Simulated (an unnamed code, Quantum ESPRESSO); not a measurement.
# Work-function anisotropy of Ir, part 5 of 6

Which face of Ir holds its electrons most tightly, and does packing explain the order?

Quantum ESPRESSO 7.5; plane-wave DFT, PBE, GBRV ultrasoft pseudopotentials; geometry and cross-check by the unnamed code with PAW datasets.

So far. Step 11 (Electrostatic potential of (100)): On (100) the work function under LDA lies +0.36 eV from PBE's. Step 12 (Geometry from the unnamed code of (110)): The relaxation lowers the energy by 24 meV an atom. Held were the atoms numbered 3, 4 and 5; the forces quoted are those on the free ones.

**13. Ground state of (110), PBE**

Level of this step: plane-wave DFT, PBE, GBRV ultrasoft pseudopotentials (Quantum ESPRESSO 7.5).

110.pbe.in

```
&control
  prefix = '110.pbe'
  outdir = './out'
  pseudo_dir = './pseudo'
  calculation = 'scf'
  tprnfor = .true.
/
&system
  ibrav = 0
  nat = 7
  ntyp = 1
  ecutwfc = 40
  ecutrho = 200
  occupations = 'smearing'
  smearing = 'mv'
  degauss = 0.02
/
&electrons
  conv_thr = 1e-07
  mixing_beta = 0.4
  electron_maxstep = 120
  mixing_mode = 'local-TF'
/
ATOMIC_SPECIES
  Ir  192.2170  ir_pbe_v1.2.uspp.F.UPF
CELL_PARAMETERS angstrom
  3.84000000000000 0.00000000000000 0.00000000000000
  0.00000000000000 2.71529003980000 0.00000000000000
  0.00000000000000 0.00000000000000 24.14587011930000
ATOMIC_POSITIONS crystal
  Ir  0.000000000000 0.000000000000 0.333906274676
  Ir  0.500000000000 0.500000000000 0.383730609791
  Ir  0.000000000000 0.000000000000 0.443773199600
  Ir  0.500000000000 0.500000000000 0.500000000000
  Ir  0.000000000000 0.000000000000 0.556226800400
  Ir  0.500000000000 0.500000000000 0.616269392034
  Ir  0.000000000000 0.000000000000 0.666093734768
K_POINTS automatic
  8 12 1 0 0 0
```

Started as:

```console
OMP_NUM_THREADS=1 mpirun -n 4 pw.x -nk 4 -in 110.pbe.in > 110.pbe.out
```

Log:

```text
[banner, memory and clock lines left out]
Program PWSCF v.7.5 starts

          URL

     Message from routine setup:
     using ibrav=0 with symmetry is DISCOURAGED, use correct ibrav instead

     G-vector sticks info

     bravais-lattice index     =            0
     lattice parameter (alat)  =       7.2565  a.u.
     unit-cell volume          =    1698.9747 (a.u.)^3
     number of atoms/cell      =            7
     number of atomic types    =            1
     number of electrons       =       105.00
     number of Kohn-Sham states=           64
     kinetic-energy cutoff     =      40.0000  Ry
     charge density cutoff     =     200.0000  Ry
     scf convergence threshold =      1.0E-07
     mixing beta               =       0.4000
     number of iterations used =            8  local-TF  mixing
     Exchange-correlation= SLA  PW   PBE  PBE
                           (   1   4   3   4   0   0   0)

     celldm(1)=   7.256548  celldm(2)=   0.000000  celldm(3)=   0.000000
     celldm(4)=   0.000000  celldm(5)=   0.000000  celldm(6)=   0.000000

     crystal axes: (cart. coord. in units of alat)
               a(1) = (   1.000000   0.000000   0.000000 )
               a(2) = (   0.000000   0.707107   0.000000 )
               a(3) = (   0.000000   0.000000   6.287987 )

     reciprocal axes: (cart. coord. in units 2 pi/alat)
               b(1) = (  1.000000  0.000000  0.000000 )
               b(2) = (  0.000000  1.414214  0.000000 )
               b(3) = (  0.000000  0.000000  0.159033 )

     PseudoPot. # 1 for Ir read from file:
     ./pseudo/ir_pbe_v1.2.uspp.F.UPF
     Pseudo is Ultrasoft + core correction, Zval = 15.0
     Generated by new atomic code, or converted to UPF format
     Using radial grid of  983 points,  7 beta functions with:
                l(1) =   0
                l(2) =   0
                l(3) =   1
                l(4) =   1
                l(5) =   1
                l(6) =   2
                l(7) =   2
     Q(r) pseudized with  8 coefficients,  rinner =    1.400   1.400   1.400
                                                       1.400   1.400

     atomic species   valence    mass     pseudopotential
     Ir               15.00   192.21700     Ir( 1.00)

      8 Sym. Ops., with inversion, found

   Cartesian axes

     site n.     atom                  positions (alat units)
         1        Ir     tau(   1) = (   0.0000000   0.0000000   2.0995983  )
         2        Ir     tau(   2) = (   0.5000000   0.3535534   2.4128931  )
         3        Ir     tau(   3) = (   0.0000000   0.0000000   2.7904401  )
         4        Ir     tau(   4) = (   0.5000000   0.3535534   3.1439935  )
         5        Ir     tau(   5) = (   0.0000000   0.0000000   3.4975469  )
         6        Ir     tau(   6) = (   0.5000000   0.3535534   3.8750939  )
         7        Ir     tau(   7) = (   0.0000000   0.0000000   4.1883888  )

     number of k points=    35  Marzari-Vanderbilt smearing, width (Ry)=  0.0200
                       cart. coord. in units 2pi/alat
        k(    1) = (   0.0000000   0.0000000   0.0000000), wk =   0.0208333
        k(    2) = (   0.0000000   0.1178511   0.0000000), wk =   0.0416667
        k(    3) = (   0.0000000   0.2357023   0.0000000), wk =   0.0416667
        k(    4) = (   0.0000000   0.3535534   0.0000000), wk =   0.0416667
        k(    5) = (   0.0000000   0.4714045   0.0000000), wk =   0.0416667
        k(    6) = (   0.0000000   0.5892557   0.0000000), wk =   0.0416667
        k(    7) = (   0.0000000  -0.7071068   0.0000000), wk =   0.0208333
        k(    8) = (   0.1250000   0.0000000   0.0000000), wk =   0.0416667
        k(    9) = (   0.1250000   0.1178511   0.0000000), wk =   0.0833333
        k(   10) = (   0.1250000   0.2357023   0.0000000), wk =   0.0833333
        k(   11) = (   0.1250000   0.3535534   0.0000000), wk =   0.0833333
        k(   12) = (   0.1250000   0.4714045   0.0000000), wk =   0.0833333
        k(   13) = (   0.1250000   0.5892557   0.0000000), wk =   0.0833333
        k(   14) = (   0.1250000  -0.7071068   0.0000000), wk =   0.0416667
        k(   15) = (   0.2500000   0.0000000   0.0000000), wk =   0.0416667
        k(   16) = (   0.2500000   0.1178511   0.0000000), wk =   0.0833333
        k(   17) = (   0.2500000   0.2357023   0.0000000), wk =   0.0833333
        k(   18) = (   0.2500000   0.3535534   0.0000000), wk =   0.0833333
        k(   19) = (   0.2500000   0.4714045   0.0000000), wk =   0.0833333
        k(   20) = (   0.2500000   0.5892557   0.0000000), wk =   0.0833333
        k(   21) = (   0.2500000  -0.7071068   0.0000000), wk =   0.0416667
        k(   22) = (   0.3750000   0.0000000   0.0000000), wk =   0.0416667
        k(   23) = (   0.3750000   0.1178511   0.0000000), wk =   0.0833333
        k(   24) = (   0.3750000   0.2357023   0.0000000), wk =   0.0833333
        k(   25) = (   0.3750000   0.3535534   0.0000000), wk =   0.0833333
        k(   26) = (   0.3750000   0.4714045   0.0000000), wk =   0.0833333
        k(   27) = (   0.3750000   0.5892557   0.0000000), wk =   0.0833333
        k(   28) = (   0.3750000  -0.7071068   0.0000000), wk =   0.0416667
        k(   29) = (  -0.5000000   0.0000000   0.0000000), wk =   0.0208333
        k(   30) = (  -0.5000000   0.1178511   0.0000000), wk =   0.0416667
        k(   31) = (  -0.5000000   0.2357023   0.0000000), wk =   0.0416667
        k(   32) = (  -0.5000000   0.3535534   0.0000000), wk =   0.0416667
        k(   33) = (  -0.5000000   0.4714045   0.0000000), wk =   0.0416667
        k(   34) = (  -0.5000000   0.5892557   0.0000000), wk =   0.0416667
        k(   35) = (  -0.5000000  -0.7071068   0.0000000), wk =   0.0208333

     Dense  grid:    81135 G-vectors     FFT dimensions: (  36,  24, 216)

     Smooth grid:    58083 G-vectors     FFT dimensions: (  30,  24, 192)

     Initial potential from superposition of free atoms

     starting charge     101.4998, renormalised to     105.0000

     negative rho (up, down):  2.556E+00 0.000E+00
     Starting wfcs are   84 randomized atomic wfcs

     Self-consistent Calculation

     iteration #  1     ecut=    40.00 Ry     beta= 0.40
     Davidson diagonalization with overlap
     ethr =  1.00E-02,  avg # of iterations =  5.5

     negative rho (up, down):  2.278E+00 0.000E+00

     total energy              =   -1272.48787671 Ry
     estimated scf accuracy    <      15.70290623 Ry

     iteration #  2     ecut=    40.00 Ry     beta= 0.40
     Davidson diagonalization with overlap
     ethr =  1.00E-02,  avg # of iterations =  1.0

[...]
k = 0.3750 0.4714 0.0000 (  7266 PWs)   bands (ev):

   -43.1577 -43.1052 -43.0966 -43.0882 -43.0764 -42.9932 -42.9559 -42.8689
   -42.8261 -42.7630 -42.7514 -42.6674 -42.6511 -42.6365 -42.5959 -42.3494
   -42.3489 -42.1612 -42.1608 -42.0855 -42.0805  -0.7085   0.0733   0.3706
     0.5744   0.7694   1.0979   1.2857   1.6517   1.8303   2.0931   2.1102
     2.2588   2.4090   2.6142   2.9250   3.0893   3.1457   3.2656   3.3528
     3.4543   3.8141   4.2477   4.6414   4.9909   5.0148   5.1762   5.4732
     5.7450   6.1291   6.2183   6.3148   6.5976   6.8104   6.9755   7.1414
     7.3751   8.3576   9.4536   9.9874  10.4401  11.4441  11.5483  13.3060

          k = 0.3750 0.5893 0.0000 (  7242 PWs)   bands (ev):

   -43.2111 -43.1697 -43.1624 -43.1161 -43.1128 -42.9979 -42.9344 -42.9111
   -42.8167 -42.7802 -42.7301 -42.7017 -42.6471 -42.6345 -42.6215 -42.3992
   -42.3983 -42.1626 -42.1623 -42.0847 -42.0792  -0.6816  -0.2571   0.2344
     0.4818   0.5438   0.8833   0.9755   1.5047   1.8794   1.9072   2.0667
     2.5193   2.5425   2.6437   2.9966   3.1920   3.2383   3.4298   3.5901
     3.8517   4.0249   4.1760   4.7663   5.4639   5.5281   5.7861   5.8062
     6.1334   6.3674   6.7414   7.2546   7.3473   7.3886   7.4751   7.4889
     7.7359   9.0418   9.7200  10.8410  11.0614  12.2689  12.3996  13.8355

          k = 0.3750-0.7071 0.0000 (  7236 PWs)   bands (ev):

   -43.2307 -43.2001 -43.1891 -43.1348 -43.1289 -42.9607 -42.9520 -42.9283
   -42.7939 -42.7859 -42.7292 -42.7157 -42.6487 -42.6327 -42.6321 -42.4162
   -42.4150 -42.1634 -42.1631 -42.0843 -42.0786  -0.6614  -0.4095   0.1556
     0.4313   0.4532   0.7306   0.8984   1.4483   1.8267   1.8943   1.8969
     2.4863   2.6147   2.8935   3.0996   3.1076   3.2860   3.5638   3.6943
     3.8876   4.1631   4.2505   4.7952   5.6447   5.6487   5.7218   5.7946
     6.4143   6.6286   6.8677   7.5432   7.7142   7.7288   7.7619   8.0112
     8.6343   8.8607  10.2619  10.5484  12.4606  12.5928  13.2762  13.5622

          k =-0.5000 0.0000 0.0000 (  7298 PWs)   bands (ev):

   -43.2416 -43.1133 -43.1067 -42.9609 -42.9499 -42.7311 -42.7222 -42.6980
   -42.6935 -42.6923 -42.6359 -42.6310 -42.6109 -42.5928 -42.5741 -42.1762
   -42.1755 -42.0998 -42.0998 -42.0881 -42.0854  -1.0422  -0.9698  -0.9127
    -0.7732  -0.7274   0.2849   0.3932   1.3241   1.4431   2.1939   2.6594
     2.7225   2.9311   2.9914   3.0763   3.1551   3.1816   3.3268   3.6565
     3.7547   4.0249   4.2083   4.3965   4.4524   4.9124   5.0852   5.2675
     5.3595   6.2229   6.4423   6.5516   6.6801   7.1118   7.1642   7.1709
     7.1779   7.2687   7.3972   7.4545   7.5408   7.6918   7.8733   9.1736

          k =-0.5000 0.1179 0.0000 (  7238 PWs)   bands (ev):

   -43.2307 -43.1022 -43.1017 -42.9689 -42.9497 -42.7594 -42.7556 -42.7279
   -42.6997 -42.6864 -42.6718 -42.6281 -42.6164 -42.5991 -42.5741 -42.1729
   -42.1723 -42.1269 -42.1266 -42.0850 -42.0824  -0.8415  -0.8019  -0.7098
    -0.5761  -0.5058   0.4807   0.6199   1.4054   1.4479   2.1510   2.7066
     2.7594   2.7694   2.8281   2.9741   3.0439   3.2189   3.3002   3.4012
     3.8492   4.0226   4.0931   4.1132   4.6941   4.8914   4.9391   5.1727
     5.5745   5.6616   5.8870   6.3090   6.5121   6.5660   6.7054   7.0048
     7.0569   7.2450   7.5612   7.7355   8.3391   8.5920   8.9696   9.5902

          k =-0.5000 0.2357 0.0000 (  7246 PWs)   bands (ev):

   -43.1994 -43.0901 -43.0717 -42.9983 -42.9681 -42.8406 -42.8366 -42.7500
   -42.7441 -42.7352 -42.6903 -42.6733 -42.6121 -42.5966 -42.5835 -42.1917
   -42.1913 -42.1661 -42.1655 -42.0842 -42.0812  -0.4617  -0.2927  -0.1600
    -0.1550   0.0869   0.9542   1.1333   1.5733   1.7937   2.0763   2.2936
     2.3681   2.6042   2.6905   2.7895   3.0702   3.1252   3.1349   3.3840
     3.7473   3.9722   4.0723   4.2699   4.3562   4.4660   4.7626   4.9811
     5.0923   5.2845   5.4220   6.1867   6.3274   6.3788   6.5999   6.9285
     7.1064   7.2500   8.1146   8.4812   9.1378   9.6249  10.2602  10.4349

          k =-0.5000 0.3536 0.0000 (  7278 PWs)   bands (ev):

   -43.1526 -43.0824 -43.0565 -43.0448 -43.0404 -42.9364 -42.9140 -42.8017
   -42.8006 -42.7788 -42.7244 -42.6716 -42.6075 -42.6049 -42.6032 -42.2734
   -42.2728 -42.1602 -42.1595 -42.0849 -42.0811  -0.3552  -0.0304   0.4541
     0.5019   0.7454   1.2384   1.5123   1.8547   2.0372   2.1689   2.2363
     2.2808   2.4922   2.5973   2.6342   2.6831   2.9841   3.1782   3.1885
     3.7838   3.8192   4.1707   4.3397   4.3942   4.5157   4.5177   4.5970
     4.9763   5.5015   5.6810   6.1698   6.3395   6.3485   6.6588   7.2021
     7.3198   7.5740   8.6489   9.1453   9.7301  10.5028  10.9026  11.8861

          k =-0.5000 0.4714 0.0000 (  7258 PWs)   bands (ev):

   -43.1444 -43.1353 -43.0946 -43.0944 -43.0924 -43.0068 -42.9297 -42.8603
   -42.8556 -42.7586 -42.7584 -42.6601 -42.6372 -42.6128 -42.6091 -42.3471
   -42.3462 -42.1567 -42.1562 -42.0862 -42.0814  -0.5186  -0.2366   0.5364
     0.8633   1.1710   1.2388   1.6271   1.6506   1.8122   2.0151   2.3009
     2.4092   2.5007   2.5930   2.9249   2.9496   3.1083   3.1757   3.2751
     3.5374   3.6353   4.1987   4.4205   5.0290   5.0619   5.0763   5.2506
     5.3788   6.0179   6.1783   6.4775   6.5072   6.6559   6.7890   7.2973
     7.7905   8.0352   9.1589   9.6989  10.3286  11.2375  11.5245  13.2160

          k =-0.5000 0.5893 0.0000 (  7218 PWs)   bands (ev):

   -43.2195 -43.1955 -43.1668 -43.1227 -43.0788 -43.0347 -42.9177 -42.8823
   -42.8716 -42.7805 -42.7244 -42.6984 -42.6308 -42.6227 -42.6216 -42.3947
   -42.3944 -42.1553 -42.1551 -42.0876 -42.0818  -0.7062  -0.4522   0.2945
     0.6825   0.9376   1.2964   1.4340   1.6125   1.7608   2.1449   2.2665
     2.3963   2.4400   2.6069   2.7145   3.1169   3.1681   3.2557   3.5044
     3.6902   4.1255   4.3051   4.5621   5.3061   5.3650   5.4393   5.8732
     6.4784   6.4926   6.8215   7.1002   7.1474   7.2311   7.3702   7.7332
     8.0369   8.2037   9.8346  10.2388  11.3517  12.1413  12.4343  14.1148

          k =-0.5000-0.7071 0.0000 (  7236 PWs)   bands (ev):

   -43.2470 -43.2188 -43.1941 -43.1372 -43.1053 -42.9860 -42.9656 -42.8897
   -42.8358 -42.7876 -42.7286 -42.7056 -42.6334 -42.6256 -42.6255 -42.4109
   -42.4106 -42.1550 -42.1550 -42.0882 -42.0820  -0.7813  -0.5357   0.1978
     0.5988   0.8312   1.1789   1.2929   1.6654   1.7750   1.9094   2.4017
     2.4078   2.5265   2.5346   2.7559   3.0833   3.1775   3.4452   3.5474
     3.8553   4.1125   4.5465   4.5783   5.2741   5.3397   5.4154   6.1050
     6.5570   7.3760   7.5559   7.5731   7.5887   7.6232   7.7210   7.7922
     7.8575   8.0080  10.4433  10.6376  13.0163  13.2217  13.3034  13.3238

     the Fermi energy is     6.7339 ev

!    total energy              =   -1272.17685162 Ry
     estimated scf accuracy    <       0.00000006 Ry
     smearing contrib. (-TS)   =      -0.00119921 Ry
     internal energy E=F+TS    =   -1272.17565241 Ry

     The total energy is F=E-TS. E is the sum of the following terms:
     one-electron contribution =  -10477.72935053 Ry
     hartree contribution      =    5269.29279551 Ry
     xc contribution           =    -352.52316332 Ry
     ewald contribution        =    4288.78406593 Ry

     convergence has been achieved in  14 iterations

     negative rho (up, down):  2.158E+00 0.000E+00

     Forces acting on atoms (cartesian axes, Ry/au):

     atom    1 type  1   force =     0.00000000    0.00000000   -0.00096671
     atom    2 type  1   force =     0.00000000    0.00000000    0.00201714
     atom    3 type  1   force =     0.00000000    0.00000000    0.01385128
     atom    4 type  1   force =     0.00000000    0.00000000    0.00000000
     atom    5 type  1   force =     0.00000000    0.00000000   -0.01385128
     atom    6 type  1   force =     0.00000000    0.00000000   -0.00201714
     atom    7 type  1   force =     0.00000000    0.00000000    0.00096671

     Total force =     0.019842     Total SCF correction =     0.000786

     XML data file, charge density, pseudopotentials, collected wavefunctions

```

Read from the output:

* free energy: -17308.8478 eV
* Fermi energy: 6.734 eV

**14. Electrostatic potential of (110)**

110.pbe.pot.in

```
&inputpp
  prefix = '110.pbe'
  outdir = './out'
  filplot = '110.pbe.pot.dat'
  plot_num = 11
/
```

Started as:

```console
OMP_NUM_THREADS=1 mpirun -n 4 pp.x -in 110.pbe.pot.in > 110.pbe.pot.out
```

Log:

```text
[banner, memory and clock lines left out]
Program POST-PROC v.7.5 starts

          URL

     ./out/110.pbe.save/

     IMPORTANT: XC functional enforced from input :
     Exchange-correlation= PBE
                           (   1   4   3   4   0   0   0)
     Any further DFT definition will be discarded
     Please, verify this is what you really want

     negative rho (up, down):  2.158E+00 0.000E+00

     Calling punch_plot, plot_num =  11
     Writing data to file  110.pbe.pot.dat
     Message from routine chdens:
     namelist plot not found or invalid, exiting
```

Numbers from this step:

| Item | Value |
| --- | --- |
| work function of the upper face | 4.992 eV |
| slope of the potential above | 1.61e-4 eV/Å |
| upper vacuum line continued to the top atoms, over the Fermi level | 4.991 eV |
| work function of the lower face | 4.992 eV |
| slope of the potential below | -1.22e-4 eV/Å |
| lower vacuum line continued to the bottom atoms, over the Fermi level | 4.991 eV |

The potential energy, planar mean oscillates, so the rows of the table below give means over windows of 1.34 Å about each position, cut where the curve ends. Its maxima inside the range that stand out by 2 % of the span (Å: eV): 8.6: -14.6, 9.9: -9.39, 11.4: -11.3, 12.7: -11.3, 14.2: -9.39, 15.5: -14.6. Its minima: 8.2: -16.1, 9.2: -16.8, 10.7: -16.2, 12.1: -16.4, 13.4: -16.2, 15.0: -16.8, 16.0: -16.1.

Electrostatic potential energy of an electron; zero at the Fermi level. The potential energy, planar mean by z; means over each step:

```tsv
z (Å)	potential energy, planar mean (eV)
0.67	4.99
2.01	4.99
3.35	4.99
4.69	4.98
6.03	4.65
7.37	-4.55
8.71	-15.7
10.05	-12.9
11.39	-14.0
12.73	-14.0
14.07	-12.9
15.41	-15.7
16.75	-4.93
18.09	4.63
19.43	4.98
20.77	4.99
22.11	4.99
23.45	4.99
```

(Part 5 of 6 ends here.)

[Logs are printed without paths, hosts, clocks, repeated set-up lines and the standing remarks that a program may print on its own settings, such as how far it seeks lower states.]

[Hosts, paths, dates, database ids (printed as entryN), source tags and the programs' standing remarks are cut or masked in the printed files.]

[Maps of the electrostatic potential energy from the unnamed code leave out the sawtooth potential of an applied field or a dipole correction, so their vacuum need not be flat; planar profiles and work functions include it.]
